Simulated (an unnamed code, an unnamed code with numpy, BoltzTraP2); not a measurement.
# Band extrema and thermoelectric coefficients of LiTlCl2 (invented, alpha-NaFeO2 type), part 3 of 4

How do electrons and holes move in LiTlCl2 (invented, alpha-NaFeO2 type)? Find the band edges, their curvature and the transport coefficients against doping.

unnamed code; DFT PBEsol, scalar-relativistic, plane waves, PAW.

So far, gap on the ground-state mesh (eV): step 2 (a first look on a coarse mesh) 2.86; step 3 (relaxing cell and atoms) 2.04; step 4 (relaxing cell and atoms, k-mesh 9×9×9, smearing width 0.02 eV) 2.17. The relaxed cell has a = 3.864, c = 21.268 Å (conventional setting).

### Step 7. Locating the extrema

An extremum need not lie on a mesh point. Small steps around each candidate give slope and curvature, and a Newton step moves towards the true extremum.

input.yaml reads:

```yaml
crystal:
  lattice:
    - [1.9318301906, 1.1153426806, 7.0892986325]
    - [-1.9318301906, 1.1153426806, 7.0892986325]
    - [0.0, -2.2306853611, 7.0892986325]
  atoms:
    - { symbol: Li, position: [1.0, 0.0, 0.0] }
    - { symbol: Tl, position: [0.5, 0.5, 0.5] }
    - { symbol: Cl, position: [0.2691235704, 0.2691235704, 0.2691235704] }
    - { symbol: Cl, position: [0.7308764296, 0.7308764296, 0.7308764296] }
kpoints:
  mp_grid: { grid: [9, 9, 9] }
hamiltonian:
  xc: pbesol
scf:
  occupations: { method: gaussian, width: 0.01 }
  n_extra_bands: 10
output:
  eigenvalues: true
  eigenstates:
    kpoints:
      - [0.0, 0.222222222, -0.222222222]
      - [0.016234774, 0.205987448, -0.222222222]
      - [0.009373151, 0.231595374, -0.240968525]
      - [0.059577267, 0.28179949, -0.162644955]
      - [0.018107538, 0.217370322, -0.23547786]
      - [0.0048519, 0.204114684, -0.208966584]
      - [0.053607209, 0.252869993, -0.180094733]
      - [-0.030647771, 0.168615013, -0.264349712]
      - [0.048755309, 0.270977531, -0.19335037]
      - [-0.035499671, 0.186722551, -0.27760535]
      - [-0.016234774, 0.238456997, -0.222222222]
      - [-0.009373151, 0.212849071, -0.20347592]
      - [-0.059577267, 0.162644955, -0.28179949]
      - [-0.018107538, 0.227074122, -0.208966584]
      - [-0.0048519, 0.24032976, -0.23547786]
      - [-0.053607209, 0.191574452, -0.264349712]
      - [0.030647771, 0.275829431, -0.180094733]
      - [-0.048755309, 0.173466914, -0.251094074]
      - [0.035499671, 0.257721893, -0.166839095]
checkpoint:
  read: start.run
  write: ck
  compress: false
  write_wavefunctions: false
  write_every: 100000
```

Command:

```
$ dft run input.yaml --threads 2 --pin off --max-ram 5120MiB --backend cpu --events-out ev --progress --plain --runs-dir out
```

Numbers of over 12 decimals in the logs are rounded to 6 here.

What it wrote:

```text
[...]
Crystal: 4 atoms, lattice volume = 91.650 Å³
Basis set: ecut = 420 eV, 1793 PW (Γ), FFT grids on a1−a3, a2−a3, a3
Bands: 25, of which v1, the nominal top of the filled ones, is band 15 counted from 1 (14 counted from 0)
Symmetry: 12 space group operations
[...]
k-points: 85 of 729
[...]
SCF iter   3: F=-13625.611934 eV  HF=-13625.611934 eV  |F-HF|=2.36e-11  |Δ(HF+E_count)|=  6.55e-11  Δρ=3.30e-7  dr2=6.30e-11  ethr=1.00e-12  ⟨swp⟩=1.0  Hψ=4675  notcnv=0
SCF 1 converged in 3 iterations: F = -13625.611934 eV  dr2 = 6.30e-11
[...]
SCF converged after 3 iterations
Free energy (F): -13625.611934 eV
[...]
Internal energy: -13625.611934 eV  (E = F + TS)
E sigma→0 (E₀):  -13625.611934 eV
Fermi energy:    5.242510 eV
[...]
--- Band table (eV; the first three rows and the last of 85) ---
  k-point 0: bands = [... 11 lower, 2.7248, 2.7248, 2.8561, 2.8561, 8.2937, 11.0063, 11.2471, 11.2471, ... 6 higher]
  k-point 1: bands = [... 11 lower, 2.6324, 2.6794, 2.8401, 3.2804, 8.5634, 10.3520, 11.2322, 11.3835, ... 6 higher]
  k-point 2: bands = [... 11 lower, 2.4500, 2.6042, 2.7565, 3.5797, 8.7941, 9.0293, 11.0180, 11.7456, ... 6 higher]
  k-point 84: bands = [... 11 lower, 2.5479, 2.6825, 2.9291, 4.0951, 8.1234, 10.5894, 10.6702, 11.5012, ... 6 higher]
```

The job ended after 4.1 s (2 threads of Intel Xeon Platinum 8375C at 2.90GHz (Ice Lake), shared host; peak memory 0.49 GiB).

### Step 8. Search between mesh points

input.yaml, the sections that differ from step 7:

```yaml
output:
  eigenvalues: true
  eigenstates:
    kpoints:
      - [0.0, 0.212894353, -0.212894353]
      - [0.005411591, 0.207482761, -0.212894353]
      - [0.003124384, 0.216018736, -0.21914312]
      - [0.019859089, 0.232753442, -0.193035264]
      - [0.006035846, 0.211277053, -0.217312899]
      - [0.0016173, 0.206858507, -0.208475807]
      - [0.01786907, 0.223110276, -0.198851856]
      - [-0.010215924, 0.195025283, -0.226936849]
      - [0.01625177, 0.229146122, -0.203270402]
      - [-0.011833224, 0.201061129, -0.231355395]
      - [-0.005411591, 0.218305944, -0.212894353]
      - [-0.003124384, 0.209769969, -0.206645585]
      - [-0.019859089, 0.193035264, -0.232753442]
      - [-0.006035846, 0.214511653, -0.208475807]
      - [-0.0016173, 0.218930199, -0.217312899]
      - [-0.01786907, 0.202678429, -0.226936849]
      - [0.010215924, 0.230763422, -0.198851856]
      - [-0.01625177, 0.196642583, -0.222518303]
      - [0.011833224, 0.224727576, -0.19443331]
# crystal, kpoints, hamiltonian, scf, checkpoint: as in step 7
```

What it wrote:

```text
[...]
Crystal: 4 atoms, lattice volume = 91.650 Å³
Basis set: ecut = 420 eV, 1793 PW (Γ), FFT grids on a1−a3, a2−a3, a3
Bands: 25, of which v1, the nominal top of the filled ones, is band 15 counted from 1 (14 counted from 0)
Symmetry: 12 space group operations
[...]
k-points: 85 of 729
[...]
--- Band table (eV; the first three rows and the last of 85) ---
  k-point 0: bands = [... 11 lower, 2.7248, 2.7248, 2.8561, 2.8561, 8.2937, 11.0063, 11.2471, 11.2471, ... 6 higher]
  k-point 1: bands = [... 11 lower, 2.6324, 2.6794, 2.8401, 3.2804, 8.5634, 10.3520, 11.2322, 11.3835, ... 6 higher]
  k-point 2: bands = [... 11 lower, 2.4500, 2.6042, 2.7565, 3.5797, 8.7941, 9.0293, 11.0180, 11.7456, ... 6 higher]
  k-point 84: bands = [... 11 lower, 2.5479, 2.6825, 2.9291, 4.0951, 8.1234, 10.5894, 10.6702, 11.5012, ... 6 higher]
[key lines of the parts left out:]
SCF converged after 3 iterations
Free energy (F): -13625.611934 eV
Fermi energy:    5.242510 eV
```

Wall time 4 s (2 threads); peak memory 0.49 GiB; 7.6 s of CPU time.

### Step 9. Curvature at the band edges

Central differences along 13 directions give the curvature at each extremum. Two step lengths are used, which the caption names.

input.yaml, the sections that differ from step 8:

```yaml
output:
  eigenvalues: true
  eigenstates:
    kpoints:
      - [0.0, -0.5, -0.5]
      - [0.002459683, -0.502459683, -0.5]
      - [0.001420098, -0.498579902, -0.502840197]
      - [0.009026375, -0.490973625, -0.490973625]
      - [0.002743419, -0.500735097, -0.502008322]
      - [0.000735097, -0.502743419, -0.497991678]
      - [0.008121869, -0.495356647, -0.493617389]
      - [-0.004643353, -0.508121869, -0.506382611]
      [... 151 more points cut here ...]
# crystal, kpoints, hamiltonian, scf, checkpoint: as in step 8
```

What it wrote:

```text
[...]
Crystal: 4 atoms, lattice volume = 91.650 Å³
Basis set: ecut = 420 eV, 1793 PW (Γ), FFT grids on a1−a3, a2−a3, a3
Bands: 25, of which v1, the nominal top of the filled ones, is band 15 counted from 1 (14 counted from 0)
Symmetry: 12 space group operations
[...]
k-points: 85 of 729
[...]
SCF iter   3: F=-13625.611934 eV  HF=-13625.611934 eV  |F-HF|=2.36e-11  |Δ(HF+E_count)|=  6.55e-11  Δρ=3.30e-7  dr2=6.30e-11  ethr=1.00e-12  ⟨swp⟩=1.0  Hψ=4675  notcnv=0
SCF 1 converged in 3 iterations: F = -13625.611934 eV  dr2 = 6.30e-11
[...]
SCF converged after 3 iterations
Free energy (F): -13625.611934 eV
[...]
Internal energy: -13625.611934 eV  (E = F + TS)
E sigma→0 (E₀):  -13625.611934 eV
Fermi energy:    5.242510 eV
[...]
--- Band table (eV; the first three rows and the last of 85) ---
  k-point 0: bands = [... 11 lower, 2.7248, 2.7248, 2.8561, 2.8561, 8.2937, 11.0063, 11.2471, 11.2471, ... 6 higher]
  k-point 1: bands = [... 11 lower, 2.6324, 2.6794, 2.8401, 3.2804, 8.5634, 10.3520, 11.2322, 11.3835, ... 6 higher]
  k-point 2: bands = [... 11 lower, 2.4500, 2.6042, 2.7565, 3.5797, 8.7941, 9.0293, 11.0180, 11.7456, ... 6 higher]
  k-point 84: bands = [... 11 lower, 2.5479, 2.6825, 2.9291, 4.0951, 8.1234, 10.5894, 10.6702, 11.5012, ... 6 higher]
```

The job ended after 7.5 s (2 threads; peak memory 0.5 GiB; 15 s of CPU time).

This step gave:

| Item | Value |
| --- | --- |
| gap | 2.034 eV |
| least direct gap at the extrema | 3.445 eV |

Principal masses from central differences at 0.008 and 0.03 1/Å; none where several bands meet, where no mass tensor could be fitted or where the gap at the point is too small for a parabola. Band extrema:

| band | point | k1 | k2 | k3 | valleys in the zone | degeneracy | E - E_VBM (eV) | direct gap there (eV) | m1 (m_e) | m2 (m_e) | m3 (m_e) | DOS mass of one valley (m_e) | conductivity mass (m_e) | non-parabolicity (1/eV) |
| --- | --- | --- | --- | --- | --- | --- | --- | --- | --- | --- | --- | --- | --- | --- |
| conduction | F | 0 | -0.5 | -0.5 | 3 | 1 | 2.034 | 3.445 | 0.291 | 0.556 | 0.571 | 0.452 | 0.429 | - |
| valence | T | -0.5 | -0.5 | -0.5 | 1 | 1 | 0 | 3.573 | 0.281 | 1.95 | 1.95 | 1.02 | 0.654 | - |
| valence | Γ-S_0 0.62 | 0 | 0.2131 | -0.2131 | 6 | 1 | -0.4065 | 3.605 | 0.48 | 1.27 | 1.42 | 0.953 | 0.839 | - |

Cartesian directions of the cell. Directional masses, by row:

| band | point | branch from the edge | offset from the edge (eV) | m along 100 (m_e) | m along 010 (m_e) | m along 001 (m_e) | m along 110 (m_e) | m along 101 (m_e) | m along 011 (m_e) | m along 111 (m_e) |
| --- | --- | --- | --- | --- | --- | --- | --- | --- | --- | --- |
| conduction | F | 1 | 0 | 0.391 | 0.495 | 0.415 | 0.363 | 0.316 | 0.383 | 0.298 |
| valence | T | 1 | 0 | 1.94 | 1.94 | 0.281 | 1.94 | 0.491 | 0.491 | 0.656 |
| valence | Γ-S_0 0.62 | 1 | 0 | 1.12 | 1.21 | 0.538 | 1.08 | 0.549 | 0.628 | 0.588 |

The band alignment (eV, zero at the valence-band maximum):

|  | energy (eV) |
| --- | --- |
| conduction F | 2.03 |
| valence T | 0.00 |
| valence Γ-S_0 0.62 | -0.41 |

The refined gap is 2.034 eV, 139 meV under the value on the ground-state mesh, which misses an extremum. Spin–orbit coupling is left out, and with these heavy atoms it can move the edges and change the masses.

### Step 10. Transport from the interpolated bands

The bands are interpolated by star functions and summed on a fine mesh. With rigid bands and one relaxation time τ, the Seebeck coefficient is free of τ and the conductivities scale with it.

This step: DFT PBEsol, scalar-relativistic, plane waves, PAW (unnamed code with numpy post-processing).

Numbers from this step:

```yaml
hole_density_of_states_mass_at_300_k: 1.03 m_e, all valleys
electron_density_of_states_mass_at_300_k: 0.955 m_e, all valleys; rough where light
gap_used: 2.034 eV
```

Rigid bands, constant relaxation time; rows that the mesh does not resolve are left out; y agrees with x. Transport, by row, the first 40 of 48 rows:

| T (K) | doping (cm^-3, + holes) | mu - E_VBM (eV) | S x (uV/K) | S z (uV/K) | sigma/tau x (1/(Ω m s)) | sigma/tau z (1/(Ω m s)) | kappa_e/tau x (W/(m K s)) | kappa_e/tau z (W/(m K s)) | S² sigma/tau x (W/(m K² s)) | S² sigma/tau z (W/(m K² s)) | R_H, B along z (cm³/C) | Lorenz number (1e-8 V²/K²) | conductivity mass (m_e) | minority/majority carriers | mean S with tau ~ 1/DOS (uV/K) |
| --- | --- | --- | --- | --- | --- | --- | --- | --- | --- | --- | --- | --- | --- | --- | --- |
| 300 | -1.00e21 | 2.375 | -32.8 | -26.6 | 5.55e19 | 4.60e19 | 4.00e14 | 3.27e14 | 5.95e10 | 3.25e10 | -0.00555 | 2.39 | 0.539 | 3.30e-42 | -12.9 |
| 300 | -3.00e20 | 2.194 | -66.2 | -61.3 | 1.79e19 | 1.70e19 | 1.23e14 | 1.14e14 | 7.85e10 | 6.37e10 | -0.0191 | 2.27 | 0.48 | 1.20e-38 | -39.2 |
| 300 | -1.00e20 | 2.107 | -121.1 | -117.1 | 6.14e18 | 6.10e18 | 3.89e13 | 3.76e13 | 9.01e10 | 8.36e10 | -0.058 | 2.09 | 0.46 | 1.10e-36 | -84.4 |
| 300 | -3.00e19 | 2.051 | -205 | -201.4 | 1.87e18 | 1.89e18 | 1.10e13 | 1.08e13 | 7.85e10 | 7.66e10 | -0.195 | 1.94 | 0.451 | 3.00e-35 | -160.8 |
| 300 | -1.00e19 | 2.016 | -293.1 | -289.7 | 6.25e17 | 6.36e17 | 3.57e12 | 3.51e12 | 5.37e10 | 5.33e10 | -0.586 | 1.88 | 0.448 | 3.60e-34 | -245.6 |
| 300 | -3.00e18 | 1.982 | -394.5 | -391.1 | 1.88e17 | 1.91e17 | 1.06e12 | 1.04e12 | 2.92e10 | 2.93e10 | -1.96 | 1.86 | 0.447 | 4.50e-33 | -345.5 |
| 300 | -1.00e18 | 1.953 | -488.5 | -485.1 | 6.27e16 | 6.38e16 | 3.52e11 | 3.47e11 | 1.50e10 | 1.50e10 | -5.87 | 1.85 | 0.447 | 4.10e-32 | -439 |
| 300 | -1.00e17 | 1.893 | -686.6 | -683.2 | 6.27e15 | 6.39e15 | 3.52e10 | 3.47e10 | 2.95e9 | 2.98e9 | -58.7 | 1.85 | 0.447 | 4.20e-30 | -636.9 |
| 300 | 1.00e17 | 0.1441 | 700.4 | 687.2 | 1.50e15 | 8.72e15 | 8.64e9 | 4.48e10 | 7.34e8 | 4.12e9 | 62.8 | 1.77 | 0.722 | 4.20e-30 | 644.3 |
| 300 | 1.00e18 | 0.0842 | 502.2 | 489 | 1.50e16 | 8.71e16 | 8.65e10 | 4.49e11 | 3.77e9 | 2.08e10 | 6.28 | 1.77 | 0.722 | 4.10e-32 | 446.3 |
| 300 | 3.00e18 | 0.0552 | 408.2 | 394.9 | 4.49e16 | 2.61e17 | 2.60e11 | 1.35e12 | 7.48e9 | 4.07e10 | 2.09 | 1.78 | 0.723 | 4.50e-33 | 352.6 |
| 300 | 1.00e19 | 0.0217 | 306.5 | 293.2 | 1.50e17 | 8.64e17 | 8.78e11 | 4.53e12 | 1.41e10 | 7.43e10 | 0.628 | 1.8 | 0.726 | 3.70e-34 | 252 |
| 300 | 3.00e19 | -0.0134 | 217.6 | 204 | 4.51e17 | 2.55e18 | 2.71e12 | 1.38e13 | 2.13e10 | 1.06e11 | 0.21 | 1.86 | 0.735 | 3.20e-35 | 165.7 |
| 300 | 1.00e20 | -0.0664 | 131.6 | 117.4 | 1.52e18 | 8.02e18 | 9.71e12 | 4.73e13 | 2.63e10 | 1.11e11 | 0.0632 | 2.01 | 0.765 | 1.20e-36 | 85.6 |
| 300 | 3.00e20 | -0.1488 | 74.6 | 59.5 | 4.60e18 | 2.10e19 | 3.18e13 | 1.38e14 | 2.56e10 | 7.42e10 | 0.0213 | 2.23 | 0.84 | 1.70e-38 | 35.7 |
| 300 | 1.00e21 | -0.3127 | 43.2 | 25.8 | 1.53e19 | 4.95e19 | 1.17e14 | 3.62e14 | 2.85e10 | 3.30e10 | 0.0065 | 2.49 | 1.06 | 8.90e-42 | 1.5 |
| 600 | -1.00e21 | 2.367 | -65.1 | -51.8 | 5.48e19 | 4.45e19 | 7.62e14 | 5.75e14 | 2.32e11 | 1.20e11 | -0.00553 | 2.27 | 0.548 | 1.00e-21 | -27.4 |
| 600 | -3.00e20 | 2.179 | -121.9 | -112.3 | 1.76e19 | 1.62e19 | 2.24e14 | 1.92e14 | 2.62e11 | 2.04e11 | -0.019 | 2.07 | 0.493 | 1.30e-19 | -78.6 |
| 600 | -1.00e20 | 2.078 | -196.8 | -188.4 | 6.01e18 | 5.76e18 | 7.15e13 | 6.35e13 | 2.33e11 | 2.04e11 | -0.0575 | 1.94 | 0.475 | 2.70e-18 | -148.1 |
| 600 | -3.00e19 | 1.999 | -292.3 | -284.5 | 1.82e18 | 1.77e18 | 2.09e13 | 1.88e13 | 1.56e11 | 1.43e11 | -0.193 | 1.87 | 0.469 | 4.20e-17 | -240.5 |
| 600 | -1.00e19 | 1.937 | -384.5 | -376.8 | 6.08e17 | 5.94e17 | 6.91e12 | 6.22e12 | 9.00e10 | 8.43e10 | -0.579 | 1.85 | 0.467 | 4.20e-16 | -331.6 |
| 600 | -3.00e18 | 1.873 | -487.4 | -479.8 | 1.83e17 | 1.78e17 | 2.07e12 | 1.86e12 | 4.34e10 | 4.11e10 | -1.93 | 1.84 | 0.466 | 4.80e-15 | -434.1 |
| 600 | -1.00e18 | 1.815 | -581.8 | -574.2 | 6.09e16 | 5.96e16 | 6.89e11 | 6.20e11 | 2.06e10 | 1.96e10 | -5.79 | 1.84 | 0.466 | 4.40e-14 | -528.4 |
| 600 | -1.00e17 | 1.696 | -780.1 | -772.5 | 6.09e15 | 5.96e15 | 6.88e10 | 6.20e10 | 3.71e9 | 3.55e9 | -57.9 | 1.83 | 0.466 | 4.40e-12 | -726.6 |
| 600 | 1.00e17 | 0.344 | 799.2 | 773.6 | 1.52e15 | 7.62e15 | 1.94e10 | 7.58e10 | 9.69e8 | 4.56e9 | 63.4 | 1.79 | 0.794 | 4.40e-12 | 729.3 |
| 600 | 1.00e18 | 0.2247 | 600.9 | 575.3 | 1.52e16 | 7.62e16 | 1.94e11 | 7.58e11 | 5.48e9 | 2.52e10 | 6.34 | 1.79 | 0.794 | 4.40e-14 | 531 |
| 600 | 3.00e18 | 0.1675 | 506.5 | 480.8 | 4.55e16 | 2.28e17 | 5.82e11 | 2.27e12 | 1.17e10 | 5.28e10 | 2.11 | 1.8 | 0.795 | 4.80e-15 | 436.6 |
| 600 | 1.00e19 | 0.1036 | 403.6 | 377.8 | 1.52e17 | 7.57e17 | 1.95e12 | 7.59e12 | 2.47e10 | 1.08e11 | 0.634 | 1.81 | 0.797 | 4.20e-16 | 333.9 |
| 600 | 3.00e19 | 0.0424 | 311.4 | 285.3 | 4.56e17 | 2.24e18 | 5.92e12 | 2.29e13 | 4.42e10 | 1.83e11 | 0.212 | 1.83 | 0.804 | 4.30e-17 | 242 |
| 600 | 1.00e20 | -0.035 | 215.8 | 188.7 | 1.52e18 | 7.17e18 | 2.06e13 | 7.71e13 | 7.09e10 | 2.55e11 | 0.0637 | 1.93 | 0.828 | 2.90e-18 | 147.1 |
| 600 | 3.00e20 | -0.1309 | 142.5 | 113 | 4.59e18 | 1.92e19 | 6.74e13 | 2.33e14 | 9.32e10 | 2.46e11 | 0.0214 | 2.16 | 0.893 | 1.50e-19 | 72.7 |
| 600 | 1.00e21 | -0.2906 | 100.8 | 66.4 | 1.52e19 | 4.72e19 | 2.57e14 | 7.34e14 | 1.54e11 | 2.08e11 | 0.00642 | 2.69 | 1.09 | 2.10e-21 | 7.4 |
| 900 | -1.00e21 | 2.351 | -95.8 | -73.8 | 5.38e19 | 4.20e19 | 1.08e15 | 7.06e14 | 4.94e11 | 2.29e11 | -0.00551 | 2.13 | 0.565 | 1.10e-14 | -43.3 |
| 900 | -3.00e20 | 2.153 | -166 | -150.2 | 1.72e19 | 1.52e19 | 3.17e14 | 2.39e14 | 4.74e11 | 3.43e11 | -0.0189 | 1.96 | 0.512 | 4.50e-13 | -111.7 |
| 900 | -1.00e20 | 2.032 | -248.3 | -234.3 | 5.85e18 | 5.36e18 | 1.03e14 | 8.06e13 | 3.61e11 | 2.94e11 | -0.057 | 1.87 | 0.496 | 6.50e-12 | -191.6 |
| 900 | -3.00e19 | 1.925 | -347.3 | -333.9 | 1.77e18 | 1.64e18 | 3.06e13 | 2.42e13 | 2.13e11 | 1.83e11 | -0.191 | 1.83 | 0.49 | 8.60e-11 | -289.3 |
| 900 | -1.00e19 | 1.836 | -440.6 | -427.3 | 5.91e17 | 5.50e17 | 1.02e13 | 8.06e12 | 1.15e11 | 1.00e11 | -0.573 | 1.82 | 0.488 | 8.10e-10 | -382.1 |
| 900 | -3.00e18 | 1.741 | -543.8 | -530.6 | 1.77e17 | 1.65e17 | 3.04e12 | 2.42e12 | 5.25e10 | 4.66e10 | -1.91 | 1.82 | 0.488 | 9.20e-9 | -485.2 |
| 900 | -1.00e18 | 1.656 | -638.3 | -625.2 | 5.92e16 | 5.52e16 | 1.01e12 | 8.06e11 | 2.41e10 | 2.16e10 | -5.73 | 1.81 | 0.487 | 8.30e-8 | -579.7 |
| 900 | -1.00e17 | 1.477 | -836.7 | -823.5 | 5.92e15 | 5.52e15 | 1.01e11 | 8.09e10 | 4.14e9 | 3.74e9 | -57.3 | 1.82 | 0.487 | 8.30e-6 | -778 |

Mean of the diagonal. The Seebeck coefficient by p-type doping:

| p-type doping (cm^-3) | 300 K (μV/K) | 600 K (μV/K) | 900 K (μV/K) |
| --- | --- | --- | --- |
| 1.0e17 | 696 | 791 | 860 |
| 1.0e18 | 498 | 592 | 662 |
| 3.0e18 | 404 | 498 | 568 |
| 1.0e19 | 302 | 395 | 464 |
| 3.0e19 | 213 | 303 | 372 |
| 1.0e20 | 127 | 207 | 274 |
| 3.0e20 | 69.5 | 133 | 195 |
| 1.0e21 | 37.4 | 89.3 | 138 |

The density of states has structure finer than the step of the table below, so its rows give means over 0.2 eV, whole bins alone (the curve runs from -1.5 to 3.52 eV). Peaks (eV: height): -1.42: 5.96, -0.56: 4.10, 2.90: 1.74.

Table of density of states by energy, zero at the valence-band maximum; means over each step:

| energy (eV) | density of states (states/eV/cell) |
| --- | --- |
| -1.4 | 4.60 |
| -1.2 | 1.48 |
| -1.0 | 1.38 |
| -0.8 | 2.10 |
| -0.6 | 3.56 |
| -0.4 | 1.18 |
| -0.2 | 0.344 |
| 0.0 | 0.0706 |
| 0.2 | 0 |
| 0.4 | 0 |
| 0.6 | 0 |
| 0.8 | 0 |
| 1.0 | 0 |
| 1.2 | 0 |
| 1.4 | 0 |
| 1.6 | 0 |
| 1.8 | 0 |
| 2.0 | 0.0333 |
| 2.2 | 0.265 |
| 2.4 | 0.482 |
| 2.6 | 0.782 |
| 2.8 | 1.42 |
| 3.0 | 1.51 |
| 3.2 | 1.00 |
| 3.4 | 0.675 |

Settings: bands on 18×18×18 points, 3233 star functions (5 a point), sums on 120×120×120; no shift of the gap.

The thermal density-of-states mass of electrons, 0.95 mₑ, agrees with 0.94 mₑ from the curvature and the valley count.

[end of part 3 of 4]

[Launcher and loader lines and one remark on files are left out of these logs.]

[Logs are printed without paths, hosts, clocks, repeated set-up lines and the standing remarks that a program may print on its own settings, such as how far it seeks lower states.]

[Hosts, paths, dates, database ids (printed as entryN), source tags and the programs' standing remarks are cut or masked in the printed files.]
